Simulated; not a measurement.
# Metal on semiconductor: SiC/Be2C/Cd, part 3 of 6

Is SiC/Be2C/Cd a contact for electrons or for holes? The semiconductor is SiC zinc blende(111), undoped, with its far face capped by hydrogen, and the metal is Cd hcp(0001), with Be2C fluorite(111) between them (whole trilayers). After relaxation the nearest pair at the metal is Cd–Be at 3.55 Å, at a slant, too long for a bond. The common net has a side of 3.097 Å, which strains the semiconductor by +0.0 %, the layer between by +1.1 % and the metal by +2.2 %, against typed lattice constants near PBE's. The first steps treat the bulk crystals alone.

PBE DFT, plane waves, PAW files (the session's first sound run).

So far. Step 2 (Layer spacing of the electrode, 6 atoms, electrode SiC …): Little changed from the start: no atom moved by 0.005 Å and no cell edge by 0.1 %.

### 4. Relaxation

System of this step: SiC/Be2C/Cd. The cell holds 21 atoms: 6 C, 3 Si, 6 Be, 5 Cd and 1 H. Its edges and angles: a = 3.097 Å, b = 3.097 Å, c = 41.927 Å, α = 90.0°, β = 90.0°, γ = 120.0°. Vacuum lies along c.

The bonds at the contact set its dipole, and with it the barrier heights, so the interface is relaxed first in a short slab. The dipole correction removes the field between the unlike outer faces.

input.yaml

```yaml
crystal:
  lattice:
    - [3.097, 0.0, 0.0]
    - [-1.5485, 2.6820806755, 0.0]
    - [0.0, 0.0, 41.9268734832]
  atoms:
    - { symbol: C, position: [0.0, 0.0, 0.1908084084] }
    - { symbol: Si, position: [0.33333333, 0.66666667, 0.2058874434] }
    - { symbol: C, position: [0.33333333, 0.66666667, 0.2511245483] }
    - { symbol: Si, position: [0.66666667, 0.33333333, 0.2662035833] }
    - { symbol: C, position: [0.66666667, 0.33333333, 0.3114406882] }
    - { symbol: Si, position: [0.0, 0.0, 0.3265197232] }
    - { symbol: Be, position: [0.33333333, 0.66666667, 0.3536854701] }
    - { symbol: C, position: [0.66666667, 0.33333333, 0.3684718838] }
    - { symbol: Be, position: [0.0, 0.0, 0.3832582976] }
    - { symbol: Be, position: [0.66666667, 0.33333333, 0.4128311251] }
    - { symbol: C, position: [0.0, 0.0, 0.4276175388] }
    - { symbol: Be, position: [0.33333333, 0.66666667, 0.4424039525] }
    - { symbol: Be, position: [0.0, 0.0, 0.47197678] }
    - { symbol: C, position: [0.33333333, 0.66666667, 0.4867631938] }
    - { symbol: Be, position: [0.66666667, 0.33333333, 0.5015496075] }
    - { symbol: Cd, position: [0.0, 0.0, 0.5414982574] }
    - { symbol: Cd, position: [0.33333333, 0.66666667, 0.6084215909] }
    - { symbol: Cd, position: [0.0, 0.0, 0.6753449245] }
    - { symbol: Cd, position: [0.33333333, 0.66666667, 0.742268258] }
    - { symbol: Cd, position: [0.0, 0.0, 0.8091915916] }
    - { symbol: H, position: [0.0, 0.0, 0.1645722523] }
kpoints:
  mp_grid: { grid: [8, 8, 1] }
scf:
  occupations: { method: fermi_dirac, width: 0.1 }
  max_iter: 150
hamiltonian:
  xc: pbe
efield:
  axis: 3
  dipole_correction: true
relax:
  f_tol: 0.04
  max_steps: 60
output:
  forces: true
```

On the command line:

```console
dft run input.yaml --threads 4 --pin off --max-ram 16384MiB --backend cpu --events-out ev --progress --plain --runs-dir out
```

Numbers of over 12 decimals in the logs are rounded to 6 here.

The log of the run:

```text
[...]
Crystal: 21 atoms, lattice volume = 348.262 Å³
Basis set: ecut = 420 eV, 6777 PW (Γ), exchange–correlation on 48×48×576 points (8 copies of the dense FFT grid, shifted against one another)
Bands: 96, of which v1, the nominal top of the filled ones, is band 75 counted from 1 (74 counted from 0)
Symmetry: 6 space group operations
[...]
k-points: 10 of 64 (time reversal used)
[...]
SCF iter   1: F=—  HF=-45254.171337 eV  |F-HF|=—  |Δ(HF+E_count)|=         —  Δρ=6.08e-3  dr2=1.30e0  ethr=1.77e-3  p=-0.073 e·Å  D=-3.81e-2 V/Å  ΔV_dip=1.60 eV  dr2_dipole=5.87e-2  V_vac-E_F(+/−)=3.75/2.16 eV  ⟨swp⟩=10.5  Hψ=5326  notcnv=0  defer=40
efield: sawtooth ramp at fractional position 0.9369 (placed from the atoms, in the widest stretch of the axis that holds none; the zero of the levels goes with the place), width 0.1000; the density the first Hamiltonian is built on has a dipole p = -0.073 e·Å; the dipole correction subtracts the counter field D = -3.81e-2 V/Å, which shifts the + side's vacuum level by +1.60 eV against the − side's; the planar-averaged density in the ramp window peaks in size at 7.9e-5 e/Å³
[...]
SCF iter   2: F=—  HF=-45254.457106 eV  |F-HF|=—  |Δ(HF+E_count)|=   2.86e-1  Δρ=1.15e-2  dr2=8.24e0  ethr=8.74e-4  p=0.098 e·Å  D=5.11e-2 V/Å  ΔV_dip=-2.14 eV  dr2_dipole=7.77e0  V_vac-E_F(+/−)=3.71/5.85 eV  ⟨swp⟩=3.5  Hψ=1631  notcnv=0  defer=81  recentre
[...]
SCF iter   9: F=-45254.043352 eV  HF=-45254.043367 eV  |F-HF|=1.47e-5  |Δ(HF+E_count)|=   7.62e-5  Δρ=3.21e-5  dr2=1.18e-5  ethr=2.68e-8  p=-0.023 e·Å  D=-1.20e-2 V/Å  ΔV_dip=0.50 eV  dr2_dipole=4.83e-6  V_vac-E_F(+/−)=3.81/3.31 eV  ⟨swp⟩=4.1  Hψ=3739  notcnv=0
WARN: efield: at this solve's end the planar-averaged density reaches 3.76e-5 e/Å³ inside the ramp window [0.9130, 0.0607] (bound 1e-5 e/Å³); the window's nearer edge stands 4.35 Å from this solve's nearest atom along the axis. Its work functions, free energy, forces, stress, dipole, levels and responses can be off, and this figure does not tell by how much. A short vacuum, a low `basis.ecutwfc` or `basis.ecutrho_ratio` and negative occupations (`scf.occupations.method`) can put density there. See the manual's quickstart, § The vacuum guard
SCF 1 converged in 9 iterations: F = -45254.043352 eV  dr2 = 1.18e-5
[...]
relax step   1: F+E_penalty+E_count = -45254.04335176 eV  Δ(F+E_penalty+E_count) = +0.000e0 eV  max|allowed force component| = 4.317e0 eV/Å  Δτ_max = 0.0000 Å  (9 SCF iters, dr2 threshold 4.00e-5 eV, accepted)
[...]
SCF iter   1: F=—  HF=-45256.182289 eV  |F-HF|=—  |Δ(HF+E_count)|=         —  Δρ=1.16e-2  dr2=1.73e0  ethr=1.17e-3  p=-0.023 e·Å  D=-1.20e-2 V/Å  ΔV_dip=0.50 eV  dr2_dipole=7.36e-1  V_vac-E_F(+/−)=3.90/3.40 eV  ⟨swp⟩=1.0  Hψ=4005  notcnv=0  defer=87
efield: sawtooth ramp at fractional position 0.9369 (handed on by an earlier solve), width 0.1000; the density the first Hamiltonian is built on has a dipole p = -0.023 e·Å; the dipole correction subtracts the counter field D = -1.20e-2 V/Å, which shifts the + side's vacuum level by +0.50 eV against the − side's; the planar-averaged density in the ramp window peaks in size at 3.7e-5 e/Å³
[...]
SCF iter   2: F=—  HF=-45256.020700 eV  |F-HF|=—  |Δ(HF+E_count)|=   1.62e-1  Δρ=5.44e-3  dr2=2.49e-1  ethr=1.16e-3  p=-0.041 e·Å  D=-2.15e-2 V/Å  ΔV_dip=0.90 eV  dr2_dipole=8.09e-2  V_vac-E_F(+/−)=3.84/2.94 eV  ⟨swp⟩=2.8  Hψ=1562  notcnv=0  defer=87
[...]
SCF iter   7: F=-45255.977100 eV  HF=-45255.977121 eV  |F-HF|=2.11e-5  |Δ(HF+E_count)|=   4.59e-5  Δρ=4.82e-5  dr2=2.06e-5  ethr=6.71e-8  p=-0.030 e·Å  D=-1.54e-2 V/Å  ΔV_dip=0.64 eV  dr2_dipole=4.00e-6  V_vac-E_F(+/−)=3.80/3.16 eV  ⟨swp⟩=4.0  Hψ=3682  notcnv=0
[...]
SCF 2 converged in 7 iterations: F = -45255.977100 eV  dr2 = 2.06e-5
relax step   2: F+E_penalty+E_count = -45255.97709986 eV  Δ(F+E_penalty+E_count) = -1.934e0 eV  max|allowed force component| = 3.423e0 eV/Å  Δτ_max = 0.1946 Å  (7 SCF iters, dr2 threshold 1.00e-4 eV, accepted)
[...]
SCF iter   7: F=-45257.182981 eV  HF=-45257.183008 eV  |F-HF|=2.67e-5  |Δ(HF+E_count)|=   5.47e-6  Δρ=5.50e-5  dr2=2.79e-5  ethr=6.71e-8  p=-0.027 e·Å  D=-1.41e-2 V/Å  ΔV_dip=0.59 eV  dr2_dipole=2.42e-6  V_vac-E_F(+/−)=3.80/3.21 eV  ⟨swp⟩=3.8  Hψ=3497  notcnv=0
[...]
SCF 3 converged in 7 iterations: F = -45257.182981 eV  dr2 = 2.79e-5
relax step   3: F+E_penalty+E_count = -45257.18298148 eV  Δ(F+E_penalty+E_count) = -1.206e0 eV  max|allowed force component| = 1.344e0 eV/Å  Δτ_max = 0.1946 Å  (7 SCF iters, dr2 threshold 1.00e-4 eV, accepted)
[... from here on, the SCF cycles and remarks between the steps are left out ...]
relax step   4: F+E_penalty+E_count = -45257.67886731 eV  Δ(F+E_penalty+E_count) = -4.959e-1 eV  max|allowed force component| = 7.102e-1 eV/Å  Δτ_max = 0.1948 Å  (6 SCF iters, dr2 threshold 1.00e-4 eV, accepted)
relax step   5: F+E_penalty+E_count = -45257.98704457 eV  Δ(F+E_penalty+E_count) = -3.082e-1 eV  max|allowed force component| = 4.608e-1 eV/Å  Δτ_max = 0.1949 Å  (7 SCF iters, dr2 threshold 7.78e-5 eV, accepted)
relax step   6: F+E_penalty+E_count = -45258.15961548 eV  Δ(F+E_penalty+E_count) = -1.726e-1 eV  max|allowed force component| = 1.490e-1 eV/Å  Δτ_max = 0.2000 Å  (6 SCF iters, dr2 threshold 5.93e-5 eV, accepted)
relax step   7: F+E_penalty+E_count = -45258.24876396 eV  Δ(F+E_penalty+E_count) = -8.915e-2 eV  max|allowed force component| = 1.144e-1 eV/Å  Δτ_max = 0.1963 Å  (8 SCF iters, dr2 threshold 2.32e-6 eV, accepted)
relax step   8: F+E_penalty+E_count = -45258.29208131 eV  Δ(F+E_penalty+E_count) = -4.332e-2 eV  max|allowed force component| = 7.839e-2 eV/Å  Δτ_max = 0.1987 Å  (10 SCF iters, accepted)
relax step   9: F+E_penalty+E_count = -45258.31249079 eV  Δ(F+E_penalty+E_count) = -2.041e-2 eV  max|allowed force component| = 5.051e-2 eV/Å  Δτ_max = 0.1935 Å  (8 SCF iters, dr2 threshold 2.89e-6 eV, accepted)
relax step  10: F+E_penalty+E_count = -45258.32183441 eV  Δ(F+E_penalty+E_count) = -9.344e-3 eV  max|allowed force component| = 4.228e-2 eV/Å  Δτ_max = 0.1978 Å  (9 SCF iters, accepted)
relax step  11: F+E_penalty+E_count = -45258.32299264 eV  Δ(F+E_penalty+E_count) = -1.158e-3 eV  max|allowed force component| = 3.267e-2 eV/Å  Δτ_max = 0.0760 Å  (8 SCF iters, accepted)
relax step  12: F+E_penalty+E_count = -45258.32260519 eV  Δ(F+E_penalty+E_count) = +3.875e-4 eV  max|allowed force component| = 5.331e-2 eV/Å  Δτ_max = 0.0659 Å  (8 SCF iters, rejected (line search))
SCF iter   1: F=—  HF=-45258.323663 eV  |F-HF|=—  |Δ(HF+E_count)|=         —  Δρ=9.64e-4  dr2=3.73e-3  ethr=2.99e-5  p=-0.042 e·Å  D=-2.20e-2 V/Å  ΔV_dip=0.92 eV  dr2_dipole=9.36e-4  V_vac-E_F(+/−)=3.92/3.01 eV  ⟨swp⟩=4.0  Hψ=2119  notcnv=0  defer=103
[...]
SCF iter   7: F=-45258.323254 eV  HF=-45258.323254 eV  |F-HF|=1.38e-10  |Δ(HF+E_count)|=   9.60e-8  Δρ=2.21e-6  dr2=3.28e-8  ethr=6.71e-11  p=-0.042 e·Å  D=-2.20e-2 V/Å  ΔV_dip=0.92 eV  dr2_dipole=1.25e-9  V_vac-E_F(+/−)=3.92/3.01 eV  ⟨swp⟩=4.9  Hψ=2972  notcnv=0
[...]
SCF 13 converged in 7 iterations: F = -45258.323254 eV  dr2 = 3.28e-8
relax step  13: F+E_penalty+E_count = -45258.32325403 eV  Δ(F+E_penalty+E_count) = -2.614e-4 eV  max|allowed force component| = 3.509e-3 eV/Å  Δτ_max = 0.0279 Å  (7 SCF iters, accepted)
SCF converged after 7 iterations
Free energy (F): -45258.323254 eV
[...]
Internal energy: -45258.229677 eV  (E = F + TS)
E sigma→0 (E₀):  -45258.276466 eV
Entropy (-TS):   -0.093577 eV (-4.456 meV/atom)
Fermi energy:    6.903278 eV
Dipole field:    D = -0.021986 V/Å  (p = -0.042314 e·Å, saw-weighted, corrected)
Work function:   Φ+ = 3.9236 eV (in doubt: plateau slope 3.8e-2 eV/Å)   Φ− = 3.0075 eV
Levels:          The Fermi level and band energies are counted from a zero that moves with the ramp; work functions are not
Vacuum region:   at the solve's end the planar-averaged density reaches 3.55e-4 e/Å³ inside the ramp window [0.9130, 0.0607] (bound 1e-5 e/Å³)
[...]
--- Forces (eV/Å), atoms counted from 1 ---
  atom   1  C     -0.00000000    -0.00000000     0.00350727
  atom   2  Si     0.00000000     0.00000000    -0.00094272
  atom   3  C     -0.00000000    -0.00000000     0.00104162
  atom   4  Si     0.00000000     0.00000000    -0.00017523
  atom   5  C     -0.00000000    -0.00000000    -0.00190847
  atom   6  Si     0.00000000     0.00000000     0.00090586
  atom   7  Be    -0.00000000    -0.00000000    -0.00080497
  atom   8  C      0.00000000     0.00000000    -0.00012218
  atom   9  Be     0.00000000     0.00000000     0.00220595
  atom  10  Be    -0.00000000    -0.00000000    -0.00038384
  atom  11  C      0.00000000     0.00000000    -0.00036398
  atom  12  Be     0.00000000     0.00000000    -0.00062163
  atom  13  Be    -0.00000000    -0.00000000    -0.00109165
  atom  14  C      0.00000000    -0.00000000     0.00098216
  atom  15  Be     0.00000000     0.00000000     0.00075201
  atom  16  Cd     0.00000000     0.00000000    -0.00034471
  atom  17  Cd    -0.00000000    -0.00000000     0.00064336
  atom  18  Cd     0.00000000     0.00000000    -0.00016885
  atom  19  Cd    -0.00000000    -0.00000000    -0.00003310
  atom  20  Cd     0.00000000     0.00000000    -0.00012756
  atom  21  H      0.00000000     0.00000000    -0.00298716
  max |Σ_I F_I| component: 3.78e-5 eV/Å
--- Relaxed structure (13 steps of the walk, 12 accepted, 0 SCFs on fresh bases) ---
  F+E_penalty+E_count = -45258.32325403 eV   max|allowed force component| = 3.509e-3 eV/Å
  atoms:
    - { symbol: C, position: [-2.6433881514075887e-17, 3.977669765364801e-17, 0.166763] }
    - { symbol: Si, position: [0.333333, 0.666667, 0.180986] }
    - { symbol: C, position: [0.333333, 0.666667, 0.226244] }
    - { symbol: Si, position: [0.666667, 0.333333, 0.241313] }
    - { symbol: C, position: [0.666667, 0.333333, 0.286767] }
    - { symbol: Si, position: [-2.643388151407869e-17, 3.9776697653643806e-17, 0.301363] }
    - { symbol: Be, position: [0.333333, 0.666667, 0.357493] }
    - { symbol: C, position: [0.666667, 0.333333, 0.370870] }
    - { symbol: Be, position: [-2.643388151407246e-17, 3.977669765365253e-17, 0.384884] }
    - { symbol: Be, position: [0.666667, 0.333333, 0.416183] }
    - { symbol: C, position: [-2.643388151407513e-17, 3.977669765364896e-17, 0.430609] }
    - { symbol: Be, position: [0.333333, 0.666667, 0.445404] }
    - { symbol: Be, position: [-2.643388151407621e-17, 3.977669765364746e-17, 0.476219] }
    - { symbol: C, position: [0.333333, 0.666667, 0.490750] }
    - { symbol: Be, position: [0.666667, 0.333333, 0.502791] }
    - { symbol: Cd, position: [-2.6433881514075428e-17, 3.9776697653648595e-17, 0.575804] }
    - { symbol: Cd, position: [0.333333, 0.666667, 0.642411] }
    - { symbol: Cd, position: [-2.6433881514075794e-17, 3.977669765364802e-17, 0.704857] }
    - { symbol: Cd, position: [0.333333, 0.666667, 0.766982] }
[...]
- { symbol: H, position: [-2.64338815140758e-17, 3.977669765364807e-17, 0.140389] }
```

Wall time 3.1 min (4 threads of Arm Neoverse N1, shared host); peak memory 1.1 GiB.

The steps of the relaxation:

```csv
step,energy less that of the first step (eV),largest force component (eV/Å)
1,0.0000,4.3165
2,-1.9337,3.4233
3,-3.1396,1.3440
4,-3.6355,0.7102
5,-3.9437,0.4608
6,-4.1163,0.1490
7,-4.2054,0.1144
8,-4.2487,0.0784
9,-4.2691,0.0505
10,-4.2785,0.0423
11,-4.2796,0.0327
12,-4.2793,0.0533
13,-4.2799,0.0035
```

Relaxation step 12 was tried and not accepted.

The run keeps the 6 symmetry operations that it works with, so distortions that break them were not tested.

The atoms that moved most (Å):

| atom | dx | dy | dz | length |
| --- | --- | --- | --- | --- |
| Cd16 | 0.000 | 0.000 | 1.438 | 1.438 |
| Cd17 | 0.000 | 0.000 | 1.425 | 1.425 |
| Cd18 | 0.000 | 0.000 | 1.237 | 1.237 |
| Si6 | 0.000 | 0.000 | -1.055 | 1.055 |
| Si2 | 0.000 | 0.000 | -1.044 | 1.044 |
| Si4 | 0.000 | 0.000 | -1.044 | 1.044 |
| C3 | 0.000 | 0.000 | -1.043 | 1.043 |
| Cd19 | 0.000 | 0.000 | 1.036 | 1.036 |

Numbers from this step:

```yaml
free_energy: -45258.3233 eV
fermi_energy: 6.903 eV
```

The largest force component on a free atom ends at 0.0035 eV/Å. At one or more of this run's solves the program warned of density in the dipole ramp over its bound, where dipole, forces and levels can be off.

(Part 3 of 6 ends here.)

[Logs are printed without paths, hosts, clocks, repeated set-up lines and the standing remarks that a program may print on its own settings, such as how far it seeks lower states.]

[Hosts, paths, dates, database ids (printed as entryN), source tags and the programs' standing remarks are cut or masked in the printed files.]
